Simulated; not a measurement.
## SnPt (model cell, started as CsCl type): phonons and vibrational spectra

Wanted: phonon frequencies of SnPt (model cell, started as CsCl type) and what follows from them.

Program: an electronic-structure code. Level of theory: DFT PBE, scalar-relativistic, plane waves, PAW. Results are calculated unless marked as measured.

The structure was built from a prototype and need not be the compound's stable phase.

### 1. Starting point

The structure is cubic, space group Pm-3m (No. 221). The conventional cell has a = 3.393 Å, b = 3.393 Å, c = 3.393 Å, α = 90.00°, β = 90.00°, γ = 90.00°. Pt has 8 Sn at 2.94 Å nearest. Nearest to Sn lie 8 Pt at 2.94 Å. Farther neighbours are not listed.

Structure file:

```cif
data_structure
_symmetry_space_group_name_H-M 'Pm-3m'
_symmetry_Int_Tables_number 221
_cell_length_a 3.3925
_cell_length_b 3.3925
_cell_length_c 3.3925
_cell_angle_alpha 90.000
_cell_angle_beta 90.000
_cell_angle_gamma 90.000
_cell_volume 39.04
loop_
_atom_site_label
_atom_site_type_symbol
_atom_site_symmetry_multiplicity
_atom_site_Wyckoff_symbol
_atom_site_fract_x
_atom_site_fract_y
_atom_site_fract_z
_atom_site_occupancy
Pt1 Pt 1 a 0.00000 0.00000 0.00000 1
Sn1 Sn 1 b 0.50000 0.50000 0.50000 1
```

### 2. Relaxation

Harmonic phonons are second derivatives at a point where the forces vanish, and they are wanted at zero stress, so atoms and cell are relaxed first.

The input, input.yaml:

```yaml
crystal:
  lattice:
    - [3.39251, 0.0, 0.0]
    - [0.0, 3.39251, 0.0]
    - [0.0, 0.0, 3.39251]
  atoms:
    - { symbol: Pt, position: [0.0, 0.0, 0.0] }
    - { symbol: Sn, position: [0.5, 0.5, 0.5] }
kpoints:
  mp_grid: { grid: [12, 12, 12] }
hamiltonian:
  xc: pbe
scf:
  occupations: { method: gaussian, width: 0.1 }
output:
  forces: true
  stress: true
  eigenvalues: true
relax:
  adjacent_minimum: "off"
  f_tol: 0.005
  max_steps: 80
  cell: { stress_tol: 0.05 }
```

Started as:

```console
$ dft run input.yaml --threads 4 --pin off --max-ram 7168MiB --backend cpu --events-out ev --progress --plain --runs-dir out
```

Numbers of over 12 decimals in the logs are rounded to 6 here.

Log:

```text
Engine: dft, x86_64-unknown-linux-gnu
Pseudopotentials: kind: paw
Pseudopotential: Pt, paw, valence charge 18, recommended cutoff 420 eV (normal), Pt.paw
Pseudopotential: Sn, paw, valence charge 14, recommended cutoff 420 eV (normal), Sn.paw
Functional definition: PBE
  parameter kappa = 0.804
  parameter beta = 0.066725
  exchange = pbe_x(kappa = kappa, mu = beta*pi^2/3)
  correlation = pbe_c(beta = beta)
Crystal: 2 atoms, lattice volume = 39.045 Å³
Basis set: ecut = 420 eV, 751 PW (Γ), exchange–correlation on 48×48×48 points (8 copies of the dense FFT grid, shifted against one another)
Bands: 20, of which v1, the nominal top of the filled ones, is band 16 counted from 1 (15 counted from 0)
Symmetry: 48 space group operations
Space group: Pm-3m (ITA 221), of the structure as read, at distance tolerance 3.4e-5 Å
k-points: 84 of 1728
Non-local potential: Pt, projectors of the file, l = 0: 3, l = 1: 2, l = 2: 2, l = 3: 1
Non-local potential: Sn, projectors of the file, l = 0: 2, l = 1: 2, l = 2: 2, l = 3: 2
PAW form: soft (Blöchl's): semilocal exchange-correlation on the pseudo side does not see the compensation charge
PAW one-centre angular grid: Pt, 590 points (default); XC on 64 Gauss nodes
PAW one-centre angular grid: Sn, 590 points (default); XC on 64 Gauss nodes
Initial density: superposition of atomic densities (neutral atoms: chi_scale 0, normalization atom), corrected by the library's trained network
Initial wavefunctions: pseudopotential atomic-orbital guess
Functional: x = pbe(κ = 0.804, μ = 0.219515), c = pbe(β = 0.066725)
SCF iter   1: F=—  HF=-18547.647513 eV  |F-HF|=—  |Δ(HF+E_count)|=         —  Δρ=2.36e-3  dr2=1.73e-3  ethr=1.77e-3  ⟨swp⟩=5.6  Hψ=7449  notcnv=0
preconditioner: auto → Kerker (q_TF=auto, 2.639 Å⁻¹)  [metal: Δε(μ)=0.015 eV  Ē_g=15.887 eV  σ=0.100 eV  W_gap=0.09  n_scr=18 (ndim 8)  ℏωp=29.1 eV  f_vac=0.000  D(μ)=1.28/eV (n_scr^D=6)]
SCF iter   2: F=—  HF=-18547.646847 eV  |F-HF|=—  |Δ(HF+E_count)|=   6.66e-4  Δρ=1.38e-3  dr2=4.66e-4  ethr=5.42e-6  ⟨swp⟩=2.6  Hψ=3297  notcnv=0
SCF iter   3: F=—  HF=-18547.646879 eV  |F-HF|=—  |Δ(HF+E_count)|=   3.25e-5  Δρ=3.46e-4  dr2=5.72e-5  ethr=1.46e-6  ⟨swp⟩=2.7  Hψ=2533  notcnv=0
SCF iter   4: F=—  HF=-18547.646864 eV  |F-HF|=—  |Δ(HF+E_count)|=   1.56e-5  Δρ=9.58e-5  dr2=3.67e-6  ethr=1.79e-7  ⟨swp⟩=2.1  Hψ=1970  notcnv=0
SCF iter   5: F=—  HF=-18547.646863 eV  |F-HF|=—  |Δ(HF+E_count)|=   9.19e-7  Δρ=2.19e-5  dr2=1.39e-7  ethr=1.15e-8  ⟨swp⟩=2.5  Hψ=2652  notcnv=0
SCF iter   6: F=-18547.646863 eV  HF=-18547.646863 eV  |F-HF|=1.49e-10  |Δ(HF+E_count)|=   1.88e-8  Δρ=4.92e-6  dr2=6.91e-9  ethr=3.13e-10  ⟨swp⟩=4.9  Hψ=6232  notcnv=0
SCF 1 converged in 6 iterations: F = -18547.646863 eV  dr2 = 6.91e-9
  greatest PAW one-centre occupation: 1.000 electrons in one spin orbital (limit 2), on the Pt atom at site 0 (counted from 0), in its partial waves of l = 0
relax step   1: F+E_penalty+E_count = -18547.64686284 eV  Δ(F+E_penalty+E_count) = +0.000e0 eV  max|allowed force component| = 5.364e-29 eV/Å  Δτ_max = 0.0000 Å  P = -1.200 GPa  Ω = 39.045 Å³  (6 SCF iters, dr2 threshold 1.00e-7 eV, accepted)
Crystal: 2 atoms, lattice volume = 38.036 Å³
Basis set: ecut = 420 eV, 739 PW (Γ), exchange–correlation on 48×48×48 points (8 copies of the dense FFT grid, shifted against one another)
Initial density: handed on by an earlier stage of this run
Initial wavefunctions: those handed on with the density
iter 1 solved again at ethr=1.39e-5 eV; its pass at ethr=3.10e-3 eV (dr2=4.46e-3 eV) is discarded
SCF iter   1: F=—  HF=-18547.646068 eV  |F-HF|=—  |Δ(HF+E_count)|=         —  Δρ=2.72e-3  dr2=4.44e-3  ethr=1.39e-5  ⟨swp⟩=1.1  Hψ=9102  notcnv=0
preconditioner: auto → Kerker (q_TF=auto, 2.651 Å⁻¹)  [metal: Δε(μ)=0.070 eV  Ē_g=16.042 eV  σ=0.100 eV  W_gap=0.38  n_scr=18 (ndim 8)  ℏωp=29.5 eV  f_vac=0.000  D(μ)=1.08/eV (n_scr^D=6)]
SCF iter   2: F=—  HF=-18547.645210 eV  |F-HF|=—  |Δ(HF+E_count)|=   8.58e-4  Δρ=8.89e-4  dr2=2.78e-4  ethr=1.39e-5  ⟨swp⟩=2.0  Hψ=1878  notcnv=0
SCF iter   3: F=—  HF=-18547.645179 eV  |F-HF|=—  |Δ(HF+E_count)|=   3.11e-5  Δρ=4.15e-4  dr2=3.37e-5  ethr=8.68e-7  ⟨swp⟩=1.7  Hψ=1821  notcnv=0
SCF iter   4: F=—  HF=-18547.645176 eV  |F-HF|=—  |Δ(HF+E_count)|=   3.13e-6  Δρ=3.82e-5  dr2=7.10e-7  ethr=1.05e-7  ⟨swp⟩=2.2  Hψ=2382  notcnv=0
SCF iter   5: F=-18547.645176 eV  HF=-18547.645176 eV  |F-HF|=1.71e-10  |Δ(HF+E_count)|=   9.33e-8  Δρ=8.06e-6  dr2=1.70e-8  ethr=6.25e-10  ⟨swp⟩=5.9  Hψ=7047  notcnv=0
SCF 2 converged in 5 iterations: F = -18547.645176 eV  dr2 = 1.70e-8
relax step   2: F+E_penalty+E_count = -18547.64517607 eV  Δ(F+E_penalty+E_count) = +1.687e-3 eV  max|allowed force component| = 3.016e-30 eV/Å  Δτ_max = 0.0000 Å  P = +1.974 GPa  Ω = 38.036 Å³  energy of the carried Pulay correction = +4.566e-4 eV  (5 SCF iters, dr2 threshold 2.00e-7 eV, rejected (line search))
Crystal: 2 atoms, lattice volume = 38.657 Å³
iter 1 solved again at ethr=5.17e-6 eV; its pass at ethr=3.10e-3 eV (dr2=1.65e-3 eV) is discarded
SCF iter   1: F=—  HF=-18547.648913 eV  |F-HF|=—  |Δ(HF+E_count)|=         —  Δρ=1.70e-3  dr2=1.79e-3  ethr=5.17e-6  ⟨swp⟩=1.1  Hψ=9065  notcnv=0
preconditioner: auto → Kerker (q_TF=auto, 2.644 Å⁻¹)  [metal: Δε(μ)=0.012 eV  Ē_g=15.934 eV  σ=0.100 eV  W_gap=0.07  n_scr=18 (ndim 8)  ℏωp=29.3 eV  f_vac=0.000  D(μ)=1.21/eV (n_scr^D=6)]
SCF iter   2: F=—  HF=-18547.648574 eV  |F-HF|=—  |Δ(HF+E_count)|=   3.38e-4  Δρ=5.48e-4  dr2=1.03e-4  ethr=5.17e-6  ⟨swp⟩=2.1  Hψ=1943  notcnv=0
SCF iter   3: F=—  HF=-18547.648564 eV  |F-HF|=—  |Δ(HF+E_count)|=   1.04e-5  Δρ=2.61e-4  dr2=1.38e-5  ethr=3.21e-7  ⟨swp⟩=1.6  Hψ=1745  notcnv=0
SCF iter   4: F=—  HF=-18547.648559 eV  |F-HF|=—  |Δ(HF+E_count)|=   4.37e-6  Δρ=2.22e-5  dr2=1.74e-7  ethr=4.32e-8  ⟨swp⟩=2.1  Hψ=2367  notcnv=0
SCF iter   5: F=—  HF=-18547.648563 eV  |F-HF|=—  |Δ(HF+E_count)|=   3.24e-6  Δρ=4.81e-6  dr2=9.68e-9  ethr=5.43e-10  ⟨swp⟩=2.1  Hψ=2918  notcnv=0
SCF iter   6: F=—  HF=-18547.648563 eV  |F-HF|=—  |Δ(HF+E_count)|=  5.20e-10  Δρ=1.08e-6  dr2=3.30e-10  ethr=3.02e-11  ⟨swp⟩=2.2  Hψ=2275  notcnv=0
SCF iter   7: F=—  HF=-18547.648563 eV  |F-HF|=—  |Δ(HF+E_count)|=  5.46e-11  Δρ=3.06e-7  dr2=2.82e-11  ethr=1.00e-12  ⟨swp⟩=5.9  Hψ=7401  notcnv=0
SCF iter   8: F=-18547.648563 eV  HF=-18547.648563 eV  |F-HF|=7.28e-12  |Δ(HF+E_count)|=  3.64e-12  Δρ=6.86e-8  dr2=1.27e-12  ethr=1.00e-12  ⟨swp⟩=5.3  Hψ=6683  notcnv=0
SCF 3 converged in 8 iterations: F = -18547.648563 eV  dr2 = 1.27e-12
relax step   3: F+E_penalty+E_count = -18547.64856274 eV  Δ(F+E_penalty+E_count) = -1.700e-3 eV  max|allowed force component| = 3.977e-30 eV/Å  Δτ_max = 0.0000 Å  P = -0.047 GPa  Ω = 38.657 Å³  energy of the carried Pulay correction = +1.741e-4 eV  (8 SCF iters, accepted)
Initial wavefunctions: pseudopotential atomic-orbital guess (no wavefunctions were taken with the density)
iter 1 solved again at ethr=1.32e-8 eV; its pass at ethr=3.10e-3 eV (dr2=4.22e-6 eV) is discarded
SCF iter   1: F=—  HF=-18547.648389 eV  |F-HF|=—  |Δ(HF+E_count)|=         —  Δρ=1.85e-5  dr2=2.19e-8  ethr=1.32e-8  ⟨swp⟩=4.3  Hψ=13118  notcnv=0
preconditioner: auto → Kerker (q_TF=auto, 2.644 Å⁻¹)  [metal: Δε(μ)=0.026 eV  Ē_g=15.935 eV  σ=0.100 eV  W_gap=0.14  n_scr=18 (ndim 8)  ℏωp=29.3 eV  f_vac=0.000  D(μ)=1.20/eV (n_scr^D=6)]
SCF iter   2: F=—  HF=-18547.648389 eV  |F-HF|=—  |Δ(HF+E_count)|=   3.38e-7  Δρ=9.41e-6  dr2=5.24e-9  ethr=6.85e-11  ⟨swp⟩=2.0  Hψ=2701  notcnv=0
SCF iter   3: F=—  HF=-18547.648389 eV  |F-HF|=—  |Δ(HF+E_count)|=   5.63e-9  Δρ=1.49e-6  dr2=2.89e-10  ethr=1.64e-11  ⟨swp⟩=2.0  Hψ=3007  notcnv=0
SCF iter   4: F=—  HF=-18547.648389 eV  |F-HF|=—  |Δ(HF+E_count)|=  1.38e-10  Δρ=3.59e-7  dr2=6.58e-11  ethr=1.00e-12  ⟨swp⟩=2.0  Hψ=2265  notcnv=0
SCF iter   5: F=-18547.648389 eV  HF=-18547.648389 eV  |F-HF|=3.64e-12  |Δ(HF+E_count)|=  1.09e-11  Δρ=1.04e-7  dr2=2.62e-12  ethr=1.00e-12  ⟨swp⟩=6.0  Hψ=7027  notcnv=0
SCF 4 converged in 5 iterations: F = -18547.648389 eV  dr2 = 2.62e-12
relax step   4: F+E_penalty+E_count = -18547.64838901 eV  Δ(F+E_penalty+E_count) = +1.737e-4 eV  max|allowed force component| = 8.546e-30 eV/Å  Δτ_max = 0.0000 Å  P = -0.044 GPa  Ω = 38.657 Å³  stress off target by 4.41e-2 GPa  SCF on the basis re-selected at this cell (its energy is not comparable with the rows above)  (5 SCF iters)
basis re-selected at this cell: Δ(F+E_penalty+E_count) = +1.737e-4 eV, ΔP = +0.002 GPa vs the last step (what re-selecting the basis moved, of the pressure what is left beyond the Pulay correction that the steps carried, after the strain that the cell walked since its last selection, with what the two solves' SCF thresholds leave and, on support functions, any second-order correction that the steps lacked; it is no m [...]
SCF converged after 5 iterations
Free energy (F): -18547.648389 eV
Harris-Foulkes:  -18547.648389 eV  (|F-HF|=3.64e-12)
Internal energy: -18547.642374 eV  (E = F + TS)
E sigma→0 (E₀):  -18547.645382 eV
Entropy (-TS):   -0.006015 eV (-3.007 meV/atom)
Fermi energy:    17.155098 eV
--- Per-component energies (eV) ---
  E_band       = -235.371084
  E_kinetic    = 826.773872
  E_local      = -2423.611757  (includes V_loc(G=0)·N_el)
  E_nonlocal   = 169.127468
  E_hartree    = 1119.501955
  E_xc         = -644.447396
  E_vxc        = -399.139917  (∫ρ·V_xc dr)
  E_paw        = -13592.734128  (= ΣΔE_a)
  E_vpaw       = -647.524876  (= ΣTr[D̂ρ^β])
  E_aug_tail   = 0.000195  (compensation charges beyond the density's cutoff)
  E_ewald      = -4002.252584
  E_smearing   = -0.006015  (= −TS)
  E_closure    = 0.000000  (closes the sum)
  Σ components = -18547.648389   (vs F -18547.648389, Δ=0.00e0)
--- Forces (eV/Å), atoms counted from 1 ---
  atom   1  Pt    -0.00000000    -0.00000000    -0.00000000
  atom   2  Sn     0.00000000    -0.00000000     0.00000000
  max |Σ_I F_I| component: 1.35e-29 eV/Å
--- Stress (GPa, compression-positive) ---
       -0.044132       0.000000      -0.000000
        0.000000      -0.044132      -0.000000
       -0.000000      -0.000000      -0.044132
  P = ⅓ Tr σ = -0.0441 GPa (-0.441 kbar)
--- Band table (eV; the first three rows and the last of 84) ---
  k-point 0: bands = [... 12 lower, 14.8154, 14.8154, 14.8154, 19.1339, 19.1339, 19.1339, 21.6331, 26.2576]
  k-point 1: bands = [... 12 lower, 14.6955, 14.6955, 14.8150, 18.2735, 19.3727, 19.3727, 22.3130, 26.1281]
  k-point 2: bands = [... 12 lower, 14.4093, 14.4093, 14.8139, 16.9383, 20.0162, 20.0162, 23.1294, 25.7902]
  k-point 83: bands = [... 12 lower, 13.2423, 15.6553, 15.6553, 19.3158, 19.3158, 19.3158, 19.3187, 20.6332]
--- Relaxed structure (3 steps of the walk, 2 accepted, 1 SCFs on fresh bases) ---
  F+E_penalty+E_count = -18547.64838901 eV   max|allowed force component| = 8.546e-30 eV/Å   (the final SCF, on the basis selected at the relaxed cell)
  cell:  # Å, volume = 38.6570 Å³
    - [3.381239, 0, 0]
    - [0, 3.381239, 0.0]
    - [0, 0.0, 3.381239]
  atoms:
    - { symbol: Pt, position: [0, 0, 0] }
    - { symbol: Sn, position: [0.5, 0.5, 0.5] }
```

It took 7.7 s on 4 threads of Intel Xeon Platinum 8259CL at 2.50GHz (Skylake/Cascade Lake), shared host; peak memory 0.46 GiB; 17 s of CPU time.

Step by step:

```
step  energy less that of the first step (eV)  largest force component (eV/Å)  pressure (GPa)  volume (Å³)
   1                                   0.0000                          0.0000           -1.20        39.04
   2                                   0.0017                          0.0000            1.97        38.04
   3                                  -0.0017                          0.0000           -0.05        38.66
  4*                                  -0.0015                          0.0000           -0.04        38.66
```

Relaxation steps marked * repeat the geometry before them on a plane-wave basis chosen anew for their cell, so energy and pressure can jump there. Relaxation step 2 was tried and not accepted.

The run keeps the 48 symmetry operations that it works with, so distortions that break them were not tested.

```
conventional cell, symmetrised  before  after  change
                         a (Å)   3.393  3.381  -0.3 %
                         b (Å)   3.393  3.381  -0.3 %
                         c (Å)   3.393  3.381  -0.3 %
              volume (Å³/atom)   19.52  19.33  -1.0 %
```

The relaxed structure:

```
Pt Sn
1.0
     3.38124    0.00000    0.00000
     0.00000    3.38124    0.00000
     0.00000    0.00000    3.38124
Pt Sn
1 1
Direct
  0.00000 0.00000 0.00000
  0.50000 0.50000 0.50000
```

This step gave:

```yaml
pressure: -0.04413 GPa
volume_per_atom: 19.33 Å³
gap_on_the_k_mesh: 0 eV
```

In this step the volume went from 19.52 to 19.33 Å³/atom.

### 3. Tight relaxation

Phonons need a cell at rest on their own settings, so the relaxation is repeated with tight tolerances on forces and stress, using the mesh and the filling of the phonon run that follows.

input.yaml, the sections that differ from step 2:

```yaml
crystal:
  lattice:
    - [3.3812393281, 0.0, 0.0]
    - [0.0, 3.3812393281, 0.0]
    - [0.0, 0.0, 3.3812393281]
  atoms:
    - { symbol: Pt, position: [0.0, 0.0, 0.0] }
    - { symbol: Sn, position: [0.5, 0.5, 0.5] }
scf:
  occupations: { method: methfessel_paxton, width: 0.15 }
relax:
  adjacent_minimum: "off"
  f_tol: 0.001
  max_steps: 60
  cell: { stress_tol: 0.01 }
# kpoints, hamiltonian, output: as in step 2
```

Log:

```text
[...]
Crystal: 2 atoms, lattice volume = 38.657 Å³
Basis set: ecut = 420 eV, 739 PW (Γ), exchange–correlation on 48×48×48 points (8 copies of the dense FFT grid, shifted against one another)
Bands: 20, of which v1, the nominal top of the filled ones, is band 16 counted from 1 (15 counted from 0)
Symmetry: 48 space group operations
[...]
k-points: 84 of 1728
[...]
k-point 83: bands = [... 12 lower, 13.2510, 15.6629, 15.6629, 19.3232, 19.3232, 19.3232, 19.3275, 20.6425]
--- Relaxed structure (3 steps of the walk, 2 accepted, 1 SCFs on fresh bases) ---
[...]
cell:  # Å, volume = 38.6437 Å³
    - [3.380851, 0, 0.0]
    - [0, 3.380851, 0.0]
    - [0.0, 0.0, 3.380851]
  atoms:
    - { symbol: Pt, position: [0, 0, 0] }
    - { symbol: Sn, position: [0.5, 0.5, 0.5] }
[key lines of the parts left out:]
SCF converged after 4 iterations
Free energy (F): -18547.645511 eV
Fermi energy:    17.167226 eV
P = ⅓ Tr σ = 0.0001 GPa (0.001 kbar)
```

Wall time 7.2 s (4 threads); peak memory 0.45 GiB.

Little changed from the start: no atom moved by 0.005 Å and no cell edge by 0.1 %.

This step gave:

```
pressure        : 1.16e-4 GPa
volume per atom : 19.32 Å³
```

The forces vanish by symmetry and the pressure is 0.000 GPa, within the tolerances set. The cell now holds 19.32 Å³/atom.

(Continued in part 2 of 2.)

[Logs are printed without paths, hosts, clocks, repeated set-up lines and the standing remarks that a program may print on its own settings, such as how far it seeks lower states.]

[Hosts, paths, dates, database ids (printed as entryN), source tags and the programs' standing remarks are cut or masked in the printed files.]
